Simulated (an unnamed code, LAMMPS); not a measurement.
# How settings change the result for ionic liquid triethylsulfonium TFSI- with water at 300 K (120 atoms), part 2 of 4

Aim: see how far forces, energy, pressure and gap of ionic liquid triethylsulfonium TFSI- with water at 300 K (120 atoms) move when the settings change, and what each change costs. A setting counts as converged where the r.m.s. difference of forces stays under 1 % of the r.m.s. force.

unnamed code; Kohn-Sham DFT, PBE+D4, PAW (set soft_2), plane waves.

The cell: 24 C, 9 S, 51 H, 3 N, 15 O and 18 F. The network of contacts between molecules at the start is that of the classical potential that made the cell. The density was typed from a rule of thumb and may lie off the real one at this temperature. Only the Γ point is sampled in the main run, in a cell whose shortest periodic width is 11 Å.

So far. Step 3 (Plane-wave single point): The r.m.s. force component of 1.00 eV/Å and the pressure of 1.7 GPa set the scale for the differences below.

## 4. Cutoff 300 eV

The basis is cut, and this run measures the price in accuracy. It goes from 420 to 300 eV.

input.yaml reads:

```yaml
crystal:
  lattice:
    - [11.27934, 0.0, 0.0]
    - [0.0, 11.27934, 0.0]
    - [0.0, 0.0, 11.27934]
  atoms:
    [... the 120 atom lines of step 3 ...]
kpoints:
  mp_grid: { grid: [1, 1, 1] }
hamiltonian:
  xc: pbe
  dispersion: d4
scf:
  occupations: { method: fixed }
output:
  forces: true
  stress: true
  populations: true
  dos:
    method: { smearing: { sigma: 0.08 } }
    de: 0.1
    projected: { site_lists: { C: [C], F: [F], H: [H], "N": ["N"], O: [O] } }
  eigenvalues: true
basis:
  ecutwfc: "300 eV"
```

Run with:

```sh
dft run input.yaml --threads 4 --pin off --max-ram 8192MiB --backend cpu --events-out ev --progress --plain --runs-dir out
```

Numbers of over 12 decimals in the logs are rounded to 6 here.

What it wrote:

```text
Warning: basis.ecutwfc = 300 eV is below the records' recommended 420 eV, and the density's cutoff is lower with it unless basis.ecutrho_ratio is high enough to keep the records' density cutoff: compare with a run at a higher cutoff
[...]
Crystal: 120 atoms, lattice volume = 1434.997 Å³
Basis set: ecut = 300 eV, 16879 PW (Γ), exchange–correlation on 128×128×128 points (8 copies of the dense FFT grid, shifted against one another)
Bands: 336, of which v1, the nominal top of the filled ones, is band 216 counted from 1 (215 counted from 0)
Symmetry: 1 space group operations
[...]
k-points: 1
[...]
SCF iter   1: F=—  HF=-39125.843452 eV  |F-HF|=—  |Δ(HF+E_count)|=         —  Δρ=1.68e-2  dr2=1.46e0  ethr=1.77e-3  ⟨swp⟩=4.0  Hψ=1248  notcnv=0  defer=115
[...]
SCF iter  11: F=-39125.538469 eV  HF=-39125.538469 eV  |F-HF|=1.36e-8  |Δ(HF+E_count)|=   9.21e-9  Δρ=1.62e-6  dr2=4.03e-8  ethr=2.31e-11  ⟨swp⟩=15.0  Hψ=2244  notcnv=0
SCF 1 converged in 11 iterations: F = -39125.538469 eV  dr2 = 4.03e-8
[...]
SCF converged after 11 iterations
Free energy (F): -39125.538469 eV
[...]
Internal energy: -39125.538469 eV  (E = F + TS)
E sigma→0 (E₀):  -39125.538469 eV
Fermi energy:    0.542796 eV
[...]
--- Forces (eV/Å), atoms counted from 1 ---
  atom   1  C     -0.45919068     0.17497819     1.32714330
  atom   2  C      1.10620595     0.00327329     0.41595753
  atom   3  S     -1.94775791    -1.64745831    -0.36492935
  atom   4  C      2.01675275    -0.47584531    -1.70447679
  atom   5  C      1.20733591    -0.13754626    -1.67019669
  atom   6  C     -1.46570827    -0.11118895     2.25107868
  atom   7  C     -1.40904964    -0.25562910    -2.53619031
  atom   8  H     -0.29949205     0.00928876    -0.21685562
  atom   9  H      0.37951682     0.51996325    -0.06907773
  atom  10  H      0.84223118    -0.16558783    -0.66113945
  atom  11  H      0.21797407     0.06873912    -0.74529689
  atom  12  H     -1.05469571    -0.20834252    -0.07636639
  atom  13  H      0.09222099     0.09982185     0.44169464
  atom  14  H     -1.26007846     0.12446257     0.72921933
[...]
atom 119  H      1.11748846    -0.75833670     0.38527929
  atom 120  H     -0.21378654     0.95626860    -0.08268593
  max |Σ_I F_I| component: 1.26e-4 eV/Å
--- Stress (GPa, compression-positive) ---
        2.719586       0.077234       0.237041
        0.077234       1.107871      -0.116294
        0.237042      -0.116294       2.793724
  P = ⅓ Tr σ = 2.2071 GPa (22.071 kbar)
--- Band table (eV) ---
[...]
--- Löwdin populations: 120 sites ---
  site symbol       q [e]
     0      C      4.4472
     1      C      4.3488
     2      S      5.2244
[...]
119      H      0.5995
  spilling = 0.015041 (of n_electrons = 432.000000)
```

Wall time 15 s (4 threads of Arm Neoverse V2, shared host); peak memory 1.1 GiB.

The program notes that the cutoff lies under the one recommended for these potentials.

Forces differ from the reference by 89 meV/Å r.m.s., 8.9 % of their size, far over a tolerance of 1 %; the energy by +208 meV/atom, the pressure by +0.48 GPa and the gap by +0.0083 eV. The setting is coarser than the default on purpose.

## 5. Dispersion off

The dispersion term is taken out, to show its share in the forces. Such a term doesn't depend on the density, so the levels stay.

This step: Kohn-Sham DFT, PBE, PAW (set soft_2), plane waves (unnamed code).

input.yaml, the sections that differ from step 4:

```yaml
hamiltonian:
  xc: pbe
output:
  forces: true
  stress: true
  populations: true
  dos:
    method: { smearing: { sigma: 0.1 } }
    de: 0.1
    projected: { site_lists: { C: [C], F: [F], H: [H], "N": ["N"], O: [O] } }
  eigenvalues: true
# crystal, kpoints, scf: as in step 4
# basis: removed
```

What it wrote:

```text
[...]
Crystal: 120 atoms, lattice volume = 1434.997 Å³
Basis set: ecut = 420 eV, 28113 PW (Γ), exchange–correlation on 160×160×160 points (8 copies of the dense FFT grid, shifted against one another)
Bands: 336, of which v1, the nominal top of the filled ones, is band 216 counted from 1 (215 counted from 0)
Symmetry: 1 space group operations
[...]
k-points: 1
[...]
SCF iter   1: F=—  HF=-39143.792197 eV  |F-HF|=—  |Δ(HF+E_count)|=         —  Δρ=6.14e-3  dr2=8.56e-1  ethr=1.77e-3  ⟨swp⟩=4.0  Hψ=1249  notcnv=0  defer=116
[...]
SCF iter  10: F=—  HF=-39143.486592 eV  |F-HF|=—  |Δ(HF+E_count)|=   1.05e-7  Δρ=3.63e-6  dr2=1.95e-7  ethr=2.91e-10  ⟨swp⟩=2.0  Hψ=416  notcnv=0  defer=114
SCF iter  11: F=-39143.486592 eV  HF=-39143.486592 eV  |F-HF|=9.83e-9  |Δ(HF+E_count)|=   1.04e-8  Δρ=1.38e-6  dr2=3.02e-8  ethr=2.31e-11  ⟨swp⟩=16.0  Hψ=2283  notcnv=0
SCF 1 converged in 11 iterations: F = -39143.486592 eV  dr2 = 3.02e-8
[...]
SCF converged after 11 iterations
Free energy (F): -39143.486592 eV
[...]
Internal energy: -39143.486592 eV  (E = F + TS)
E sigma→0 (E₀):  -39143.486592 eV
Fermi energy:    0.542519 eV
[...]
Σ components = -39143.486592   (vs F -39143.486592, Δ=0.00e0)
--- Forces (eV/Å), atoms counted from 1 ---
  atom   1  C     -0.42680153     0.14805031     1.36608701
  atom   2  C      1.12034921    -0.10090077     0.44322529
  atom   3  S     -1.96084298    -1.66431891    -0.35968046
  atom   4  C      2.03542825    -0.44459134    -1.82424740
[...]
atom 120  H     -0.21264523     0.93319137    -0.07507996
  max |Σ_I F_I| component: 6.19e-5 eV/Å
--- Stress (GPa, compression-positive) ---
        3.016102       0.147458       0.313302
        0.147458       1.312726      -0.056754
        0.313302      -0.056754       3.069803
  P = ⅓ Tr σ = 2.4662 GPa (24.662 kbar)
--- Band table (eV) ---
[...]
--- Löwdin populations: 120 sites ---
  site symbol       q [e]
     0      C      4.4453
     1      C      4.3477
     2      S      5.2246
[...]
119      H      0.6044
  spilling = 0.015332 (of n_electrons = 432.000000)
```

Elapsed: 20 s, on 4 threads; peak memory 1.7 GiB; 76 s of CPU time.

Forces differ from the reference by 7.4 meV/Å r.m.s., 0.74 % of their size; the pressure by +0.74 GPa.

## 6. K-mesh 2×2×2

Large cells are often run on few k-points; this run checks whether the reference had enough.

This step: Kohn-Sham DFT, PBE+D4, PAW (set soft_2), plane waves (unnamed code).

input.yaml, the sections that differ from step 5:

```yaml
kpoints:
  mp_grid: { grid: [2, 2, 2] }
hamiltonian:
  xc: pbe
  dispersion: d4
output:
  forces: true
  stress: true
  populations: true
  dos:
    method: { smearing: { sigma: 0.15 } }
    de: 0.1
    projected: { site_lists: { C: [C], F: [F], H: [H], "N": ["N"], O: [O] } }
  eigenvalues: true
# crystal, scf: as in step 5
```

What it wrote:

```text
[...]
Crystal: 120 atoms, lattice volume = 1434.997 Å³
Basis set: ecut = 420 eV, 28113 PW (Γ), exchange–correlation on 160×160×160 points (8 copies of the dense FFT grid, shifted against one another)
Bands: 336, of which v1, the nominal top of the filled ones, is band 216 counted from 1 (215 counted from 0)
Symmetry: 1 space group operations
[...]
k-points: 8
[...]
SCF iter   1: F=—  HF=-39150.823122 eV  |F-HF|=—  |Δ(HF+E_count)|=         —  Δρ=6.13e-3  dr2=8.56e-1  ethr=1.77e-3  ⟨swp⟩=4.0  Hψ=10000  notcnv=0  defer=928
[...]
SCF iter  10: F=—  HF=-39150.517282 eV  |F-HF|=—  |Δ(HF+E_count)|=   1.13e-7  Δρ=3.59e-6  dr2=1.90e-7  ethr=2.77e-10  ⟨swp⟩=2.0  Hψ=3328  notcnv=0  defer=912
SCF iter  11: F=-39150.517282 eV  HF=-39150.517282 eV  |F-HF|=9.28e-9  |Δ(HF+E_count)|=   8.39e-9  Δρ=1.36e-6  dr2=2.89e-8  ethr=2.31e-11  ⟨swp⟩=16.0  Hψ=18302  notcnv=0
SCF 1 converged in 11 iterations: F = -39150.517282 eV  dr2 = 2.89e-8
[...]
SCF converged after 11 iterations
Free energy (F): -39150.517282 eV
[...]
Internal energy: -39150.517282 eV  (E = F + TS)
E sigma→0 (E₀):  -39150.517282 eV
Fermi energy:    0.543746 eV
[...]
Σ components = -39150.517282   (vs F -39150.517282, Δ=0.00e0)
--- Forces (eV/Å), atoms counted from 1 ---
  atom   1  C     -0.44021380     0.15445195     1.36116453
  atom   2  C      1.12235846    -0.10091796     0.43265884
  atom   3  S     -1.93437037    -1.63574935    -0.37071945
  atom   4  C      2.04415912    -0.44095146    -1.82388890
[...]
atom 120  H     -0.20875672     0.93608841    -0.07634536
  max |Σ_I F_I| component: 5.84e-5 eV/Å
--- Stress (GPa, compression-positive) ---
        2.263911       0.151030       0.312907
        0.151030       0.556109      -0.057711
        0.312907      -0.057711       2.334533
  P = ⅓ Tr σ = 1.7182 GPa (17.182 kbar)
--- Band table (eV; the first three rows and the last of 8) ---
[...]
--- Löwdin populations: 120 sites ---
  site symbol       q [e]
     0      C      4.4452
     1      C      4.3479
     2      S      5.2250
[...]
119      H      0.6043
  spilling = 0.015332 (of n_electrons = 432.000000)
```

Wall time 3 min (4 threads); peak memory 6.1 GiB; 12 min of CPU time.

The program notes that it cut back its work space to fit the memory limit.

Forces differ from the reference by 1.7 meV/Å r.m.s., 0.17 % of their size, well within a tolerance of 1 %; the energy by +0.052 meV/atom. It took 3 min and 11 cycles; the reference's time can't be set against it, since the two runs asked for unlike analyses.

## 7. Functional BLYP+D4

BLYP pairs Becke exchange with LYP correlation, a common choice for molecules and liquids; it tends to underbind solids. Besides, the parameters of the dispersion term change with the functional.

This step: Kohn-Sham DFT, BLYP+D4, PAW (set soft_2), plane waves (unnamed code).

input.yaml: that of step 6 with these lines changed.

```diff
@@ -8,5 +8,5 @@
 kpoints:
-  mp_grid: { grid: [2, 2, 2] }
+  mp_grid: { grid: [1, 1, 1] }
 hamiltonian:
-  xc: pbe
+  xc: blyp
   dispersion: d4
@@ -17,3 +17,3 @@
   stress: true
-  populations: true
+  populations: intrinsic
   dos:
```

What it wrote:

```text
[...]
Crystal: 120 atoms, lattice volume = 1434.997 Å³
Basis set: ecut = 420 eV, 28113 PW (Γ), exchange–correlation on 160×160×160 points (8 copies of the dense FFT grid, shifted against one another)
Bands: 336, of which v1, the nominal top of the filled ones, is band 216 counted from 1 (215 counted from 0)
Symmetry: 1 space group operations
[...]
k-points: 1
[...]
SCF iter   1: F=—  HF=-40258.230704 eV  |F-HF|=—  |Δ(HF+E_count)|=         —  Δρ=1.59e-1  dr2=1.86e2  ethr=1.77e-3  ⟨swp⟩=15.0  Hψ=4598  notcnv=0  defer=118
[...]
SCF iter  15: F=—  HF=-39289.106719 eV  |F-HF|=—  |Δ(HF+E_count)|=   6.65e-8  Δρ=2.86e-6  dr2=1.29e-7  ethr=2.31e-11  ⟨swp⟩=25.0  Hψ=3229  notcnv=0
SCF iter  16: F=-39289.106719 eV  HF=-39289.106719 eV  |F-HF|=6.14e-9  |Δ(HF+E_count)|=   9.60e-9  Δρ=8.10e-7  dr2=1.04e-8  ethr=2.31e-11  ⟨swp⟩=5.0  Hψ=1156  notcnv=0
SCF 1 converged in 16 iterations: F = -39289.106719 eV  dr2 = 1.04e-8
[...]
SCF converged after 16 iterations
Free energy (F): -39289.106719 eV
[...]
Internal energy: -39289.106719 eV  (E = F + TS)
E sigma→0 (E₀):  -39289.106719 eV
Fermi energy:    0.709712 eV
[...]
Σ components = -39289.106719   (vs F -39289.106719, Δ=0.00e0)
--- Forces (eV/Å), atoms counted from 1 ---
  atom   1  C     -0.25931512     0.13241040     1.59583783
  atom   2  C      1.02987021    -0.51861839     0.39492333
  atom   3  S     -1.64369170    -1.35678924    -0.40176797
  atom   4  C      2.05581625    -0.24887743    -2.20792142
[...]
atom 120  H     -0.19481761     0.96445026    -0.07439282
  max |Σ_I F_I| component: 7.20e-5 eV/Å
--- Stress (GPa, compression-positive) ---
        2.756789       0.029134       0.349863
        0.029134       1.019640      -0.105531
        0.349862      -0.105531       3.089318
  P = ⅓ Tr σ = 2.2886 GPa (22.886 kbar)
--- Band table (eV) ---
[...]
--- intrinsic populations: 120 sites ---
  site symbol       q [e]
     0      C      4.4967
     1      C      4.4038
     2      S      5.2638
[...]
119      H      0.6151
  spilling = 0.000000 (of n_electrons = 432.000000)
```

Elapsed: 35 s, on 4 threads; peak memory 1.8 GiB; 2.3 min of CPU time.

Forces differ from the reference by 135 meV/Å r.m.s., 14 % of their size; the pressure by +0.57 GPa and the gap by +0.063 eV. It took 35 s and 16 cycles; the reference's time can't be set against it, since the two runs asked for unlike analyses.

## 8. Functional RPBE+D4

This functional strengthens the gradient correction of exchange, which tends to weaken binding against PBE. Besides, the parameters of the dispersion term change with the functional.

This step: Kohn-Sham DFT, RPBE+D4, PAW (set soft_2), plane waves (unnamed code).

input.yaml, the sections that differ from step 7:

```yaml
hamiltonian:
  xc: rpbe
  dispersion: d4
output:
  forces: true
  stress: true
  populations: true
  dos:
    method: { smearing: { sigma: 0.1 } }
    de: 0.1
    projected: { site_lists: { C: [C], F: [F], H: [H], "N": ["N"], O: [O] } }
  eigenvalues: true
# crystal, kpoints, scf: as in step 7
```

What it wrote:

```text
[...]
Crystal: 120 atoms, lattice volume = 1434.997 Å³
Basis set: ecut = 420 eV, 28113 PW (Γ), exchange–correlation on 160×160×160 points (8 copies of the dense FFT grid, shifted against one another)
Bands: 336, of which v1, the nominal top of the filled ones, is band 216 counted from 1 (215 counted from 0)
Symmetry: 1 space group operations
[...]
k-points: 1
[...]
SCF iter   1: F=—  HF=-39299.563377 eV  |F-HF|=—  |Δ(HF+E_count)|=         —  Δρ=7.44e-3  dr2=1.10e0  ethr=1.77e-3  ⟨swp⟩=4.0  Hψ=1248  notcnv=0  defer=116
[...]
SCF iter  10: F=—  HF=-39299.198283 eV  |F-HF|=—  |Δ(HF+E_count)|=   1.19e-7  Δρ=3.84e-6  dr2=2.01e-7  ethr=2.70e-10  ⟨swp⟩=2.0  Hψ=416  notcnv=0  defer=114
SCF iter  11: F=-39299.198283 eV  HF=-39299.198283 eV  |F-HF|=1.09e-8  |Δ(HF+E_count)|=   2.45e-8  Δρ=1.14e-6  dr2=2.17e-8  ethr=2.31e-11  ⟨swp⟩=17.0  Hψ=2263  notcnv=0
SCF 1 converged in 11 iterations: F = -39299.198283 eV  dr2 = 2.17e-8
[...]
SCF converged after 11 iterations
Free energy (F): -39299.198283 eV
[...]
Internal energy: -39299.198283 eV  (E = F + TS)
E sigma→0 (E₀):  -39299.198283 eV
Fermi energy:    0.682493 eV
[...]
Σ components = -39299.198283   (vs F -39299.198283, Δ=0.00e0)
--- Forces (eV/Å), atoms counted from 1 ---
  atom   1  C     -0.36649576     0.19627299     1.53008638
  atom   2  C      1.00776175    -0.24074741     0.32626125
  atom   3  S     -1.84858186    -1.57281288    -0.35020088
  atom   4  C      2.08488235    -0.32921923    -1.93590413
[...]
atom 120  H     -0.23528484     1.04913968    -0.11236393
  max |Σ_I F_I| component: 3.74e-5 eV/Å
--- Stress (GPa, compression-positive) ---
        2.787158       0.061164       0.280757
        0.061164       1.174554      -0.068331
        0.280758      -0.068330       2.993466
  P = ⅓ Tr σ = 2.3184 GPa (23.184 kbar)
--- Band table (eV) ---
[...]
--- Löwdin populations: 120 sites ---
  site symbol       q [e]
     0      C      4.4314
     1      C      4.3396
     2      S      5.2260
[...]
119      H      0.6039
  spilling = 0.015579 (of n_electrons = 432.000000)
```

The job ended after 21 s (4 threads; peak memory 1.7 GiB).

Forces differ from the reference by 90 meV/Å r.m.s., 9.0 % of their size; the pressure by +0.60 GPa and the gap by +0.006 eV.

## 9. Own harder PAW set (1050 eV)

The potentials are swapped, which tests an error that a higher cutoff doesn't remove. Both sets freeze the same number of core electrons. Besides, the cutoff goes from 420 to 1050 eV.

This step: Kohn-Sham DFT, PBE+D4, PAW (dft set), plane waves (unnamed code).

input.yaml, the sections that differ from step 8:

```yaml
hamiltonian:
  xc: pbe
  dispersion: d4
  pseudopotentials: { kind: paw, source: dft }
output:
  forces: true
  stress: true
  populations: intrinsic
  dos:
    method: { smearing: { sigma: 0.08 } }
    de: 0.1
    projected: { site_lists: { C: [C], F: [F], H: [H], "N": ["N"], O: [O] } }
  eigenvalues: true
# crystal, kpoints, scf: as in step 8
```

What it wrote:

```text
[...]
Crystal: 120 atoms, lattice volume = 1434.997 Å³
Basis set: ecut = 1050 eV, 110843 PW (Γ), exchange–correlation on 270×270×270 points (8 copies of the dense FFT grid, shifted against one another)
Bands: 336, of which v1, the nominal top of the filled ones, is band 216 counted from 1 (215 counted from 0)
Symmetry: 1 space group operations
[...]
k-points: 1
[...]
SCF iter   1: F=—  HF=-39234.391449 eV  |F-HF|=—  |Δ(HF+E_count)|=         —  Δρ=1.27e-1  dr2=2.54e2  ethr=3.10e-3  ⟨swp⟩=6.0  Hψ=1452  notcnv=0  defer=118
[...]
SCF iter  13: F=—  HF=-39150.566155 eV  |F-HF|=—  |Δ(HF+E_count)|=   1.18e-7  Δρ=3.01e-6  dr2=1.32e-7  ethr=1.37e-10  ⟨swp⟩=2.0  Hψ=425  notcnv=0  defer=114
SCF iter  14: F=-39150.566155 eV  HF=-39150.566155 eV  |F-HF|=1.33e-8  |Δ(HF+E_count)|=   1.36e-8  Δρ=1.30e-6  dr2=2.39e-8  ethr=2.31e-11  ⟨swp⟩=21.0  Hψ=3210  notcnv=0
SCF 1 converged in 14 iterations: F = -39150.566155 eV  dr2 = 2.39e-8
[...]
SCF converged after 14 iterations
Free energy (F): -39150.566155 eV
[...]
Internal energy: -39150.566155 eV  (E = F + TS)
E sigma→0 (E₀):  -39150.566155 eV
Fermi energy:    0.542819 eV
[...]
Σ components = -39150.566155   (vs F -39150.566155, Δ=0.00e0)
--- Forces (eV/Å), atoms counted from 1 ---
  atom   1  C     -0.43490176     0.15865348     1.36434774
  atom   2  C      1.11299160    -0.10812555     0.43303798
  atom   3  S     -1.93985243    -1.64030554    -0.36932941
  atom   4  C      2.04264338    -0.43671012    -1.82794995
[...]
atom 120  H     -0.20770286     0.95777359    -0.07893417
  max |Σ_I F_I| component: 1.60e-5 eV/Å
--- Stress (GPa, compression-positive) ---
        2.268972       0.143038       0.309130
        0.143038       0.567802      -0.058516
        0.309131      -0.058517       2.345628
  P = ⅓ Tr σ = 1.7275 GPa (17.275 kbar)
--- Band table (eV) ---
[...]
--- intrinsic populations: 120 sites ---
  site symbol       q [e]
     0      C      4.5011
     1      C      4.4043
     2      S      5.2684
[...]
119      H      0.6129
  spilling = 0.000000 (of n_electrons = 432.000000)
```

Elapsed: 86 s, on 4 threads; peak memory 6.2 GiB.

Keys that differ from the reference: hamiltonian.pseudopotentials.kind = "paw" and hamiltonian.pseudopotentials.source = "dft".

Forces differ from the reference by 9.2 meV/Å r.m.s., 0.92 % of their size. It took 86 s and 14 cycles; the reference's time can't be set against it, since the two runs asked for unlike analyses.

(Continued in part 3 of 4.)

[Logs are printed without paths, hosts, clocks, repeated set-up lines and the standing remarks that a program may print on its own settings, such as how far it seeks lower states.]

[Hosts, paths, dates, database ids (printed as entryN), source tags and the programs' standing remarks are cut or masked in the printed files.]
